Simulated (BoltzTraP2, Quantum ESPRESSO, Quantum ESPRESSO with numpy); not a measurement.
# Strain and the band edges of SnO2 (invented, CdI2 type), part 3 of 3

Aim: how do the band edges of SnO2 (invented, CdI2 type) move and split under small strains? The cell was relaxed beforehand at this level; its volume lies 27.4 % under that of the starting entry.

Quantum ESPRESSO 7.5; DFT LDA, scalar-relativistic, plane waves, PseudoDojo norm-conserving pseudopotentials.

So far. Step 2 (Ground state): At this level the gap is 1.87 eV on the k-mesh of the self-consistent run, which can miss the band edges. Step 3 (Curvature at the band edges): The refined gap is 1.858 eV, 8 meV under the value on the ground-state mesh, which misses an extremum.

## 15. Strained cell: along z, -1 %

The input, bands.in:

```
 &control
  verbosity = 'high'
    calculation='bands',
    prefix='x',
    outdir='./tmp',
    pseudo_dir='./pseudo',
 /
 &system
  nbnd = 19
    ibrav=0,
    nat=3,
    ntyp=2,
    ecutwfc=84.0,
    occupations='fixed',
 /
 &electrons
  diago_full_acc = .true.
  diago_thr_init = 1.0d-9
    conv_thr=1.0d-10,
    mixing_beta=0.7,
    electron_maxstep=100,
 /
 ATOMIC_SPECIES
 Sn    118.7100  Sn.upf
 O      15.9990  O.upf
CELL_PARAMETERS angstrom
     3.180976708    0.000000000    0.000000000
    -1.590488354    2.754806638    0.000000000
     0.000000000    0.000000000    4.407055329
ATOMIC_POSITIONS crystal
 Sn     0.000000000   0.000000000   0.000000000
 O      0.333333333   0.666666667   0.223904498
 O      0.666666667   0.333333333   0.776095502
K_POINTS crystal
 7
   0.000000000  0.000000000  0.000000000 1
  -0.174642011  0.102477939 -0.002013803 1
  -0.072164072 -0.102477939 -0.002013803 1
  -0.174642011  0.072164072  0.002013803 1
  -0.072164072  0.174642011  0.002013803 1
  -0.102477939 -0.072164072  0.002013803 1
   0.102477939 -0.174642011  0.002013803 1
```

On the command line:

```sh
$ OMP_NUM_THREADS=1 mpirun -n 4 pw.x -nk 4 -in bands.in > bands.out
```

The log of the run:

```text
[banner, memory and clock lines left out]
Program PWSCF v.7.5

     Atomic positions and unit cell read from directory:
     ./tmp/x.save/

     Message from routine setup:
     using ibrav=0 with symmetry is DISCOURAGED, use correct ibrav instead

     G-vector sticks info

     bravais-lattice index     =            0
     lattice parameter (alat)  =       6.0112  a.u.
     unit-cell volume          =     260.6134 (a.u.)^3
     number of atoms/cell      =            3
     number of atomic types    =            2
     number of electrons       =        26.00
[...]
19.5057  20.4882  22.6004

          k =-0.0722-0.1600-0.0015 (  3392 PWs)   bands (ev):

[...]
19.5057  20.4882  22.6004

          k =-0.1746-0.0175 0.0015 (  3392 PWs)   bands (ev):

[...]
19.5057  20.4882  22.6004

     [... levels at further points cut ...]
          k = 0.1025-0.1425 0.0015 (  3392 PWs)   bands (ev):

   -12.2618 -12.1996 -11.9952 -11.8362 -11.7872 -10.2098  -7.8416   3.3995
     5.1655   5.3892   6.5636   6.7755   7.8047  10.9470  14.4794  17.5801
    19.5057  20.4882  22.6004

     XML data file, pseudopotentials, collected wavefunctions
```

The job ended after 1.7 s (4 MPI ranks of Arm Neoverse V1, shared host; peak memory 0.18 GiB).

From the highest filled level of the list; bands 1 to 13 are filled. Levels at the listed points:

| k1 | k2 | k3 | band 11 (eV) | band 12 (eV) | band 13 (eV) | band 14 (eV) | band 15 (eV) | band 16 (eV) |
| --- | --- | --- | --- | --- | --- | --- | --- | --- |
| 0 | 0 | 0 | -1.123 | -1.123 | -0.0504 | 1.816 | 5.766 | 11.21 |
| -0.1746 | 0.1025 | -0.002 | -1.241 | -1.029 | 0 | 3.142 | 6.675 | 9.775 |
| -0.0722 | -0.1025 | -0.002 | -1.241 | -1.029 | 0 | 3.142 | 6.675 | 9.775 |
| -0.1746 | 0.0722 | 0.002 | -1.241 | -1.029 | 0 | 3.142 | 6.675 | 9.775 |
| -0.0722 | 0.1746 | 0.002 | -1.241 | -1.029 | 0 | 3.142 | 6.675 | 9.775 |
| -0.1025 | -0.0722 | 0.002 | -1.241 | -1.029 | 0 | 3.142 | 6.675 | 9.775 |
| 0.1025 | -0.1746 | 0.002 | -1.241 | -1.029 | 0 | 3.142 | 6.675 | 9.775 |

## 16. Deformation potentials

Levels of different cells share no zero. Differences between bands need none; single edges are taken against the potential at the nuclei.

This step: DFT LDA, scalar-relativistic, plane waves, PseudoDojo norm-conserving pseudopotentials (Quantum ESPRESSO with numpy post-processing).

This step gave:

```yaml
modulus_for_uniform_scaling_voigt: 101.6 GPa
conduction_volume_potential: -4.346 eV, from the electrostatic potential at the nuclei
valence_volume_potential: -0.026 eV, from the electrostatic potential at the nuclei
longitudinal_constants: 316.6, 316.6, 29.6 GPa, along x, y and z of the run's Cartesian frame, ions relaxed
effective_acoustic_potentials: 5.29, 2.06 eV, electrons and holes, as the scattering model takes them: the volume part, with a shear part where a uniaxial potential or b and d were obtained; below cubic symmetry the r.m.s. over the strain directions that were run, each counted once
bulk_modulus: 28.7 GPa
volume_deformation_potential_of_the_gap: -4.319 eV, dE_gap/dlnV
pressure_coefficient_of_the_gap: -115.6 meV/GPa
```

Central differences at +-0.01; hydro per unit volume strain; mean over a degenerate set; potential at the nuclei: smooth potential under a Gaussian of 0.2 Å, mean over atoms; neither reference gives absolute potentials. Deformation, by row:

```
strain        band         point  kx (Å⁻¹)  ky (Å⁻¹)  kz (Å⁻¹)  dE/d(strain), from the electrostatic potential at the nuclei (eV)  the same from the deepest semicore band (eV)  lowest branch less the mean (eV)  highest branch less the mean (eV)
 hydro  conduction             Γ         0         0         0                                                             -4.346                                             -                                 -                                  -
 hydro     valence  (0.07,0.1,0)    -0.345     0.035    -0.003                                                             -0.026                                             -                                 -                                  -
    xx  conduction             Γ         0         0         0                                                             -7.306                                             -                                 -                                  -
    xx     valence  (0.07,0.1,0)    -0.345     0.035    -0.003                                                              1.114                                             -                                 -                                  -
    xx     valence  (0.07,0.1,0)    -0.143    -0.316    -0.003                                                              1.408                                             -                                 -                                  -
    xx     valence  (0.07,0.1,0)    -0.202    -0.281     0.003                                                              1.301                                             -                                 -                                  -
    zz  conduction             Γ         0         0         0                                                               1.59                                             -                                 -                                  -
    zz     valence  (0.07,0.1,0)    -0.345     0.035    -0.003                                                             -2.622                                             -                                 -                                  -
```

One per cent more volume, by uniform scaling, moves the gap of 1.86 eV by -43 meV.

## 17. What came out

```
modulus for uniform scaling (Voigt)     : 101.6 GPa
conduction volume potential             : -4.346 eV, from the electrostatic potential at the nuclei
valence volume potential                : -0.026 eV, from the electrostatic potential at the nuclei
longitudinal constants                  : 316.6, 316.6, 29.6 GPa, along x, y and z of the run's Cartesian frame, ions relaxed
effective acoustic potentials           : 5.29, 2.06 eV, electrons and holes, as the scattering model takes them: the volume part, with a shear part where a uniaxial potential or b and d were obtained; below cubic symmetry the r.m.s. over the strain directions that were run, each counted once
bulk modulus                            : 28.7 GPa
volume deformation potential of the gap : -4.319 eV, dE_gap/dlnV
pressure coefficient of the gap         : -115.6 meV/GPa
```

The gap changes by -4.32 eV per unit of uniform volume strain, and by -116 meV per GPa of hydrostatic pressure. Uniform shrinking of the cell opens the gap. Pressure strains the axes unevenly, the soft one most, so the pressure coefficient follows from the strain along each axis and is not the volume potential over the bulk modulus. Differences between bands need no reference. Shifts of a single edge depend on the reference, and the one used here is not absolute. Spin–orbit coupling is left out, which can shift and split bands of the heavier elements. The structure was built on a prototype and is not known to exist; its stability against other structures was not tested. Below cubic symmetry pressure strains the axes unequally, so the pressure coefficient is built from the potentials along the axes and differs from −a/B.

[Launcher and loader lines and one remark on files are left out of these logs.]

[Logs are printed without paths, hosts, clocks, repeated set-up lines and the standing remarks that a program may print on its own settings, such as how far it seeks lower states.]

[Hosts, paths, dates, database ids (printed as entryN), source tags and the programs' standing remarks are cut or masked in the printed files.]
